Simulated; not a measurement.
# 1T-SiS2 monolayer in a perpendicular field

What dipole does a perpendicular field induce in the 1T-SiS2 monolayer, and does the gap follow? A positive field points along +c.

Calculated with an electronic-structure code; plane-wave DFT, r2SCAN-D4, built-in PAW.

## Step 1: Set-up

The cell holds 3 atoms: 2 S and 1 Si. Its edges and angles: a = 3.300 Å, b = 3.300 Å, c = 34.589 Å, α = 90.0°, β = 90.0°, γ = 120.0°. Vacuum lies along c.

Structure file:

```cif
data_structure
_symmetry_space_group_name_H-M 'P 1'
_symmetry_Int_Tables_number 1
_cell_length_a 3.3000
_cell_length_b 3.3000
_cell_length_c 34.5889
_cell_angle_alpha 90.000
_cell_angle_beta 90.000
_cell_angle_gamma 120.000
_cell_volume 326.21
loop_
_atom_site_label
_atom_site_type_symbol
_atom_site_fract_x
_atom_site_fract_y
_atom_site_fract_z
_atom_site_occupancy
S1 S 0.66667 0.33333 0.47414 1
Si2 Si 0.00000 0.00000 0.50000 1
S3 S 0.33333 0.66667 0.52586 1
```

## Step 2: Relaxation

The starting cell is a guess, so the in-plane lattice and the atoms are relaxed first, with the slab cut off from its images along the normal.

input.yaml

```yaml
crystal:
  lattice:
    - [3.3, 0.0, 0.0]
    - [-1.65, 2.8578838325, 0.0]
    - [0.0, 0.0, 34.5888543835]
  atoms:
    - { symbol: S, position: [0.6666666667, 0.3333333333, 0.4741411733] }
    - { symbol: Si, position: [0.0, 0.0, 0.5] }
    - { symbol: S, position: [0.3333333333, 0.6666666667, 0.5258588267] }
  periodic: [true, true, false]
kpoints:
  mp_grid: { grid: [12, 12, 1] }
hamiltonian:
  xc: r2scan
  dispersion: d4
scf:
  occupations: { method: fermi_dirac, width: 0.05 }
  convergence: { dr2_threshold: 1.0e-09 }
relax:
  f_tol: 0.004
  max_steps: 90
  cell: {}
output:
  write_potential: true
  write_density: true
  volumetric_format: npy
```

On the command line:

```
$ dft run input.yaml --threads 2 --pin off --max-ram 3072MiB --backend cpu --events-out ev --progress --plain --runs-dir out
```

Numbers of over 12 decimals in the logs are rounded to 6 here.

Log:

```text
Warning: relax.cell: scf.convergence.dr2_threshold = 1e-9 eV is looser than the 2.15862920333e-10 eV advised for a relaxation that steers and ends on the stress (1e-10 eV for each atom of the cell: 3, times the square of relax.cell.stress_2d_tol = 0.05 N/m over 11.8 Å (the atoms' height at the walk's start and 5 Å past either face), 4.241e-2 GPa, over a crystal's default 0.05). What an SCF threshold leaves in a stress goes as its square root, and in the free energy as the threshold itself, and one threshold admits the most on a small cell: [figures from the program's tests cut] Set scf.convergence.dr2_threshold to 2.15862920333e-10 eV or tighter. [rest of the remark cut]
Engine: dft, x86_64-unknown-linux-gnu
Pseudopotentials: kind: paw
Pseudopotential: S, paw, valence charge 6, recommended cutoff 500 eV (meta_gga), S.paw
Pseudopotential: Si, paw, valence charge 4, recommended cutoff 500 eV (meta_gga), Si.paw
Functional definition: r2SCAN
  parameter k0 = 0.174
  parameter k1 = 0.065
  parameter a1 = 4.9479
  exchange = r2scan_x(k0 = k0, k1 = k1, a1 = a1)
  correlation = r2scan_c
Crystal: 3 atoms, lattice volume = 326.208 Å³
Basis set: ecut = 500 eV, 8179 PW (Γ), exchange–correlation on 100×100×1024 points (64 copies of the dense FFT grid, shifted against one another)
Bands: 12, of which v1, the nominal top of the filled ones, is band 8 counted from 1 (7 counted from 0)
Symmetry: 12 space group operations
Space group: P-3m1 (ITA 164), of the structure as read, at distance tolerance 6.9e-5 Å
k-points: 19 of 144
Non-local potential: S, projectors of the file, l = 0: 2, l = 1: 2, l = 2: 2
Non-local potential: Si, projectors of the file, l = 0: 2, l = 1: 2, l = 2: 2
PAW form: soft (Blöchl's): semilocal exchange-correlation on the pseudo side does not see the compensation charge
PAW frozen core: S, regenerated for the run's functional (the file was generated under x = pbe(κ = 0.804, μ = 0.219515), c = pbe(β = 0.066725))
PAW frozen core: Si, regenerated for the run's functional (the file was generated under x = pbe(κ = 0.804, μ = 0.219515), c = pbe(β = 0.066725))
PAW one-centre angular grid: S, 302 points (default); XC on 160 Gauss nodes
PAW one-centre angular grid: Si, 302 points (default); XC on 160 Gauss nodes
Initial density: superposition of atomic densities (neutral atoms: chi_scale 0, normalization atom), corrected by the library's trained network
Initial wavefunctions: pseudopotential atomic-orbital guess
Functional: x = r2scan, c = r2scan; τ floored in thin density (d = 2e-4 eV/Å³)
SCF iter   1: F=—  HF=-2449.835174 eV  |F-HF|=—  |Δ(HF+E_count)|=         —  Δρ=2.95e-3  dr2=1.66e-2  dr2_τ=1.00e-1  ethr=1.77e-3  ⟨swp⟩=14.0  Hψ=3060  notcnv=0
preconditioner: auto → Resta (q_TF=auto, 1.651 Å⁻¹)  ε∞=1.4  [insulator: Δε(μ)=1.886 eV  Ē_g=12.726 eV  σ=0.050 eV  W_gap=1.00  n_scr=18 (ndim 8)  ℏωp=8.2 eV  f_vac=0.823  D(μ)=0.00/eV (n_scr^D=0)  ε∞_Penn≈1.4  vacuum switching on, ρ_ref=1.2e-2 e/Å³]
SCF iter   2: F=—  HF=-2449.942113 eV  |F-HF|=—  |Δ(HF+E_count)|=   1.07e-1  Δρ=1.80e-3  dr2=5.75e-3  dr2_τ=1.11e-4  ethr=1.04e-4  ⟨swp⟩=4.3  Hψ=866  notcnv=0
SCF iter   3: F=—  HF=-2449.944145 eV  |F-HF|=—  |Δ(HF+E_count)|=   2.03e-3  Δρ=4.61e-4  dr2=1.07e-3  dr2_τ=6.13e-5  ethr=3.60e-5  ⟨swp⟩=3.2  Hψ=503  notcnv=0
SCF iter   4: F=—  HF=-2449.943890 eV  |F-HF|=—  |Δ(HF+E_count)|=   2.55e-4  Δρ=1.16e-4  dr2=5.40e-5  dr2_τ=2.05e-6  ethr=6.69e-6  ⟨swp⟩=3.5  Hψ=533  notcnv=0
SCF iter   5: F=—  HF=-2449.943891 eV  |F-HF|=—  |Δ(HF+E_count)|=   9.89e-7  Δρ=3.92e-5  dr2=9.56e-6  dr2_τ=3.17e-7  ethr=3.37e-7  ⟨swp⟩=3.5  Hψ=548  notcnv=0
SCF iter   6: F=—  HF=-2449.943889 eV  |F-HF|=—  |Δ(HF+E_count)|=   1.92e-6  Δρ=1.07e-5  dr2=2.02e-7  dr2_τ=1.03e-8  ethr=5.98e-8  ⟨swp⟩=2.8  Hψ=435  notcnv=0
SCF iter   7: F=—  HF=-2449.943940 eV  |F-HF|=—  |Δ(HF+E_count)|=   5.12e-5  Δρ=2.50e-6  dr2=1.20e-8  dr2_τ=8.23e-10  ethr=1.26e-9  ⟨swp⟩=3.6  Hψ=581  notcnv=0
SCF iter   8: F=-2449.943940 eV  HF=-2449.943940 eV  |F-HF|=1.90e-10  |Δ(HF+E_count)|=   1.97e-8  Δρ=3.63e-7  dr2=3.84e-10  dr2_τ=1.37e-11  ethr=6.25e-12  ⟨swp⟩=11.4  Hψ=2238  notcnv=0
SCF 1 converged in 8 iterations: F = -2449.943940 eV  dr2 = 3.84e-10
  greatest PAW one-centre occupation: 0.893 electrons in one spin orbital (limit 2), on the S atom at site 2 (counted from 0), in its partial waves of l = 0
relax step   1: F+E_penalty+E_count = -2449.94394013 eV  Δ(F+E_penalty+E_count) = +0.000e0 eV  max|allowed force component| = 6.626e0 eV/Å  Δτ_max = 0.0000 Å  P = +21.845 N/m  Ω = 326.208 Å³  fix = [c, alpha, beta]  reactions: c +0.000 N/m  (8 SCF iters, accepted)
Crystal: 3 atoms, lattice volume = 330.325 Å³
Basis set: ecut = 500 eV, 8263 PW (Γ), exchange–correlation on 100×100×1024 points (64 copies of the dense FFT grid, shifted against one another)
Initial density: handed on by an earlier stage of this run
Initial wavefunctions: those handed on with the density
iter 1 solved again at ethr=2.73e-3 eV; its pass at ethr=3.10e-3 eV (dr2=4.36e-1 eV) is discarded
SCF iter   1: F=—  HF=-2452.178983 eV  |F-HF|=—  |Δ(HF+E_count)|=         —  Δρ=8.05e-3  dr2=4.22e-1  dr2_τ=3.60e-1  ethr=2.73e-3  ⟨swp⟩=1.2  Hψ=2711  notcnv=0
preconditioner: auto → Resta (q_TF=auto, 1.647 Å⁻¹)  ε∞=1.5  [insulator: Δε(μ)=1.970 eV  Ē_g=12.039 eV  σ=0.050 eV  W_gap=1.00  n_scr=18 (ndim 8)  ℏωp=8.2 eV  f_vac=0.809  D(μ)=0.00/eV (n_scr^D=0)  ε∞_Penn≈1.5  vacuum switching on, ρ_ref=1.1e-2 e/Å³]
SCF iter   2: F=—  HF=-2452.068467 eV  |F-HF|=—  |Δ(HF+E_count)|=   1.11e-1  Δρ=3.47e-3  dr2=4.89e-2  dr2_τ=2.98e-3  ethr=2.64e-3  ⟨swp⟩=5.6  Hψ=741  notcnv=0
SCF iter   3: F=—  HF=-2452.057352 eV  |F-HF|=—  |Δ(HF+E_count)|=   1.11e-2  Δρ=2.05e-3  dr2=5.96e-3  dr2_τ=1.05e-4  ethr=3.06e-4  ⟨swp⟩=3.9  Hψ=654  notcnv=0
SCF iter   4: F=—  HF=-2452.059993 eV  |F-HF|=—  |Δ(HF+E_count)|=   2.64e-3  Δρ=3.34e-4  dr2=1.11e-3  dr2_τ=1.27e-5  ethr=3.73e-5  ⟨swp⟩=3.1  Hψ=533  notcnv=0
SCF iter   5: F=—  HF=-2452.059734 eV  |F-HF|=—  |Δ(HF+E_count)|=   2.59e-4  Δρ=5.99e-5  dr2=1.82e-5  dr2_τ=1.49e-6  ethr=6.94e-6  ⟨swp⟩=2.9  Hψ=477  notcnv=0
SCF iter   6: F=—  HF=-2452.059726 eV  |F-HF|=—  |Δ(HF+E_count)|=   7.40e-6  Δρ=1.64e-5  dr2=1.14e-6  dr2_τ=5.15e-8  ethr=1.14e-7  ⟨swp⟩=3.3  Hψ=504  notcnv=0
SCF iter   7: F=—  HF=-2452.059772 eV  |F-HF|=—  |Δ(HF+E_count)|=   4.60e-5  Δρ=5.73e-6  dr2=3.13e-7  dr2_τ=5.53e-9  ethr=7.11e-9  ⟨swp⟩=3.0  Hψ=468  notcnv=0
SCF iter   8: F=—  HF=-2452.059772 eV  |F-HF|=—  |Δ(HF+E_count)|=   5.10e-8  Δρ=2.34e-6  dr2=4.95e-8  dr2_τ=1.97e-10  ethr=1.96e-9  ⟨swp⟩=2.3  Hψ=373  notcnv=0
[...]
SCF iter   5: F=—  HF=-2452.816548 eV  |F-HF|=—  |Δ(HF+E_count)|=   1.51e-4  Δρ=1.86e-4  dr2=1.14e-4  dr2_τ=1.77e-6  ethr=8.40e-6  ⟨swp⟩=2.7  Hψ=410  notcnv=0
SCF iter   6: F=—  HF=-2452.816544 eV  |F-HF|=—  |Δ(HF+E_count)|=   3.65e-6  Δρ=2.35e-5  dr2=3.09e-6  dr2_τ=1.06e-8  ethr=7.15e-7  ⟨swp⟩=2.6  Hψ=427  notcnv=0
SCF iter   7: F=—  HF=-2452.816549 eV  |F-HF|=—  |Δ(HF+E_count)|=   4.68e-6  Δρ=3.37e-6  dr2=2.15e-8  dr2_τ=1.09e-9  ethr=1.93e-8  ⟨swp⟩=2.9  Hψ=472  notcnv=0
SCF iter   8: F=—  HF=-2452.816592 eV  |F-HF|=—  |Δ(HF+E_count)|=   4.30e-5  Δρ=4.95e-7  dr2=1.06e-9  dr2_τ=5.27e-11  ethr=1.35e-10  ⟨swp⟩=3.8  Hψ=577  notcnv=0
SCF iter   9: F=-2452.816592 eV  HF=-2452.816592 eV  |F-HF|=2.00e-11  |Δ(HF+E_count)|=  1.81e-10  Δρ=1.33e-7  dr2=1.03e-10  dr2_τ=1.74e-12  ethr=6.25e-12  ⟨swp⟩=11.4  Hψ=1755  notcnv=0
SCF 3 converged in 9 iterations: F = -2452.816592 eV  dr2 = 1.03e-10
  greatest PAW one-centre occupation: 0.884 electrons in one spin orbital (limit 2), on the S atom at site 2 (counted from 0), in its partial waves of l = 0
relax step   3: F+E_penalty+E_count = -2452.81659180 eV  Δ(F+E_penalty+E_count) = -7.568e-1 eV  max|allowed force component| = 4.120e-1 eV/Å  Δτ_max = 0.1947 Å  P = +0.024 N/m  Ω = 324.148 Å³  energy of the carried Pulay correction = +3.513e-5 eV  fix = [c, alpha, beta]  reactions: c +0.000 N/m  (9 SCF iters, accepted)
[...]
relax step   4: F+E_penalty+E_count = -2452.82712089 eV  Δ(F+E_penalty+E_count) = -1.053e-2 eV  max|allowed force component| = 6.070e-2 eV/Å  Δτ_max = 0.0310 Å  P = +0.161 N/m  Ω = 320.977 Å³  energy of the carried Pulay correction = +8.963e-5 eV  fix = [c, alpha, beta]  reactions: c +0.000 N/m  (7 SCF iters, accepted)
[...]
relax step   5: F+E_penalty+E_count = -2452.82751443 eV  Δ(F+E_penalty+E_count) = -3.935e-4 eV  max|allowed force component| = 6.898e-3 eV/Å  Δτ_max = 0.0048 Å  P = +0.058 N/m  Ω = 321.743 Å³  energy of the carried Pulay correction = +7.641e-5 eV  fix = [c, alpha, beta]  reactions: c +0.000 N/m  (6 SCF iters, accepted)
[...]
relax step   6: F+E_penalty+E_count = -2452.82752029 eV  Δ(F+E_penalty+E_count) = -5.865e-6 eV  max|allowed force component| = 2.888e-3 eV/Å  Δτ_max = 0.0003 Å  P = -0.020 N/m  Ω = 322.019 Å³  energy of the carried Pulay correction = +7.166e-5 eV  fix = [c, alpha, beta]  reactions: c -0.000 N/m  (5 SCF iters, accepted)
Basis set: ecut = 500 eV, 8077 PW (Γ), exchange–correlation on 96×96×1024 points (64 copies of the dense FFT grid, shifted against one another)
Initial wavefunctions: pseudopotential atomic-orbital guess (no wavefunctions were taken with the density)
iter 1 solved again at ethr=1.46e-6 eV; its pass at ethr=3.10e-3 eV (dr2=2.34e-4 eV) is discarded
SCF iter   1: F=—  HF=-2452.827398 eV  |F-HF|=—  |Δ(HF+E_count)|=         —  Δρ=4.15e-6  dr2=8.94e-9  dr2_τ=2.27e-8  ethr=1.46e-6  ⟨swp⟩=4.4  Hψ=3914  notcnv=0
eigensolver tolerance schedule: the retry pair's looser diagonalisation over-reported the residual by 26123.06 of it (diagonalisation noise at an unbounded share of the residual, at the tolerance the schedule requests for it); recorded, not acted on — ethr = c·dr2/N_el stays at c = 1.0e-1
SCF iter   2: F=—  HF=-2452.827440 eV  |F-HF|=—  |Δ(HF+E_count)|=   4.24e-5  Δρ=2.18e-6  dr2=5.84e-9  dr2_τ=2.29e-9  ethr=5.59e-11  ⟨swp⟩=6.5  Hψ=958  notcnv=0
SCF iter   3: F=—  HF=-2452.827440 eV  |F-HF|=—  |Δ(HF+E_count)|=   7.39e-9  Δρ=1.44e-6  dr2=8.44e-10  dr2_τ=1.13e-9  ethr=6.25e-12  ⟨swp⟩=15.2  Hψ=2564  notcnv=0
SCF iter   4: F=-2452.827440 eV  HF=-2452.827440 eV  |F-HF|=2.00e-10  |Δ(HF+E_count)|=   7.72e-9  Δρ=2.42e-7  dr2=1.16e-10  dr2_τ=3.37e-11  ethr=5.28e-12  ⟨swp⟩=9.3  Hψ=1509  notcnv=0
SCF 7 converged in 4 iterations: F = -2452.827440 eV  dr2 = 1.16e-10
relax step   7: F+E_penalty+E_count = -2452.82744017 eV  Δ(F+E_penalty+E_count) = +8.012e-5 eV  max|allowed force component| = 2.895e-3 eV/Å  Δτ_max = 0.0000 Å  P = -0.019 N/m  Ω = 322.019 Å³  fix = [c, alpha, beta]  reactions: c -0.000 N/m  stress off target by 1.85e-2 N/m on what of the cell is left free  SCF on the basis re-selected at this cell (its energy is not comparable with the rows above)  (4 SCF iters)
basis re-selected at this cell: Δ(F+E_penalty+E_count) = +8.012e-5 eV, ΔP = +0.001 N/m vs the last step (what re-selecting the basis moved, of the pressure what is left beyond the Pulay correction that the steps carried, after the strain that the cell walked since its last selection, with what the two solves' SCF thresholds leave and, on support functions, any second-order correction that the steps lacked; it is no measure of the basis error at this ecutwfc). The dense FFT grid was sized anew with the basis: this SCF ran on 24×24×256 points, the steps before it on 25×25×256, so part of this shift can come from that change (see relax.cell in the input reference). [rest of the remark cut]
WARN: The output density's exchange-correlation potential varies sharply where the density is thin. Do not read a vacuum level from v_tot or v_xc, or from such a field of the output density. On a cell that repeats whose density bears no net charge and no dipole along the vacuum's axis use v_es (v_loc + v_h of the components); under efield.dipole_correction with no amplitude use v_es + v_field, which holds any externa [...]
SCF converged after 4 iterations
Free energy (F): -2452.827440 eV
Harris-Foulkes:  -2452.827440 eV  (|F-HF|=2.00e-10)
Internal energy: -2452.827440 eV  (E = F + TS)
E sigma→0 (E₀):  -2452.827440 eV
Fermi energy:    -5.839885 eV
--- Per-component energies (eV) ---
  E_band       = -200.041464
  E_kinetic    = 259.629046
  E_local      = -18095.881465  (includes V_loc(G=0)·N_el)
  E_nonlocal   = 78.908157
  E_hartree    = 8900.238622
  E_xc         = -236.694700
  E_vxc        = -242.083715  (∫ρ·V_xc dr)
  E_paw        = -1738.256800  (= ΣΔE_a)
  E_vpaw       = -12.573005  (= ΣTr[D̂ρ^β])
  E_aug_tail   = 0.000006  (compensation charges beyond the density's cutoff)
  E_vtau       = 11.482675  (kinetic-family band-sum trace: ∫τ·v_τ [+ j·A + Jᵃ·Aᵃ] dr)
  E_ewald      = 8379.800779
  E_disp       = -0.275119  (pairwise vdW)
  E_core_change = -0.295966  (= ΣΔE_core)
  E_smearing   = -0.000000  (= −TS)
  E_closure    = 0.000000  (closes the sum)
  Σ components = -2452.827440   (vs F -2452.827440, Δ=0.00e0)
--- Forces (eV/Å), atoms counted from 1 ---
  atom   1  S      0.00000000    -0.00000000     0.00289508
  atom   2  Si     0.00000000    -0.00000000     0.00000000
  atom   3  S     -0.00000000     0.00000000    -0.00289508
  max |Σ_I F_I| component: 4.93e-31 eV/Å
--- 2D stress c σ (N/m, compression-positive) ---
       -0.018501      -0.000000      -0.000000
       -0.000000      -0.018501      -0.000000
       -0.000000      -0.000000      -0.000000
  P = ½ c Tr σ = -0.0185 N/m
--- Band table (eV; the first three rows and the last of 19) ---
  k-point 0: bands = [... 4 lower, -7.2416, -7.2416, -7.1447, -7.1447, -2.0854, -1.5727, -1.0783, -1.0783]
  k-point 1: bands = [... 4 lower, -7.8315, -7.7994, -7.3455, -6.8192, -1.9555, -1.1746, -0.8611, -0.7695]
  k-point 2: bands = [... 4 lower, -8.4632, -8.3248, -7.7374, -6.7659, -2.5944, -0.5236, -0.2728, 0.1195]
  k-point 18: bands = [... 4 lower, -11.7697, -11.3084, -7.8265, -7.8265, -3.0967, 0.4065, 0.4065, 1.8039]
  the weakly bound empty levels are not read free of the cell's end (no_gap_told)
--- Relaxed structure (6 steps of the walk, 6 accepted, 1 SCFs on fresh bases) ---
  F+E_penalty+E_count = -2452.82744017 eV   max|allowed force component| = 2.895e-3 eV/Å   (the final SCF, on the basis selected at the relaxed cell)
  cell:  # Å, volume = 322.0192 Å³
    - [3.278744, 0.0, 0]
    - [-1.639372, 2.839475, 0]
    - [0, 0, 34.5888543835]
  atoms:
    - { symbol: S, position: [0.666667, 0.333333, 0.462066] }
    - { symbol: Si, position: [0, 0, 0.5] }
    - { symbol: S, position: [0.333333, 0.666667, 0.537934] }
```

Elapsed: 51 s, on 2 threads of Intel Xeon Platinum 8223CL at 3.00GHz (Skylake/Cascade Lake), shared host; peak memory 1.3 GiB; 99 s of CPU time.

Step by step:

| step | energy less that of the first step (eV) | largest force component (eV/Å) | volume (Å³) |
| --- | --- | --- | --- |
| 1 | 0.0000 | 6.6259 | 326.21 |
| 2 | -2.1158 | 3.5444 | 330.33 |
| 3 | -2.8727 | 0.4120 | 324.15 |
| 4 | -2.8832 | 0.0607 | 320.98 |
| 5 | -2.8836 | 0.0069 | 321.74 |
| 6 | -2.8836 | 0.0029 | 322.02 |
| 7* | -2.8835 | 0.0029 | 322.02 |

Relaxation steps marked * repeat the geometry before them on a plane-wave basis chosen anew for their cell, so energy and pressure can jump there.

The run keeps the 12 symmetry operations that it works with, so distortions that break them were not tested.

| cell as run | before | after | change |
| --- | --- | --- | --- |
| a (Å) | 3.300 | 3.279 | -0.6 % |
| b (Å) | 3.300 | 3.279 | -0.6 % |

The atoms that moved most (Å, along periodic axes as changes of fractional coordinates times the final cell, across vacuum about the mean position):

| atom | dx | dy | dz | length |
| --- | --- | --- | --- | --- |
| S3 | 0.000 | 0.000 | 0.418 | 0.418 |
| S1 | 0.000 | 0.000 | -0.418 | 0.418 |

Final coordinates:

```xyz
3
Lattice="3.2787 0.0000 0.0000 -1.6394 2.8395 0.0000 0.0000 0.0000 34.5889" Properties=species:S:1:pos:R:3
S     1.6394    0.9465   15.9823
Si    0.0000    0.0000   17.2944
S     0.0000    1.8930   18.6065
```

The lattice constant a goes from 3.300 to 3.279 Å.

(Part 1 of 3 ends here.)

[Logs are printed without paths, hosts, clocks, repeated set-up lines and the standing remarks that a program may print on its own settings, such as how far it seeks lower states.]

[Hosts, paths, dates, database ids (printed as entryN), source tags and the programs' standing remarks are cut or masked in the printed files.]

[Maps of the electrostatic potential energy from the program leave out the sawtooth potential of an applied field or a dipole correction, so their vacuum need not be flat; planar profiles and work functions include it.]
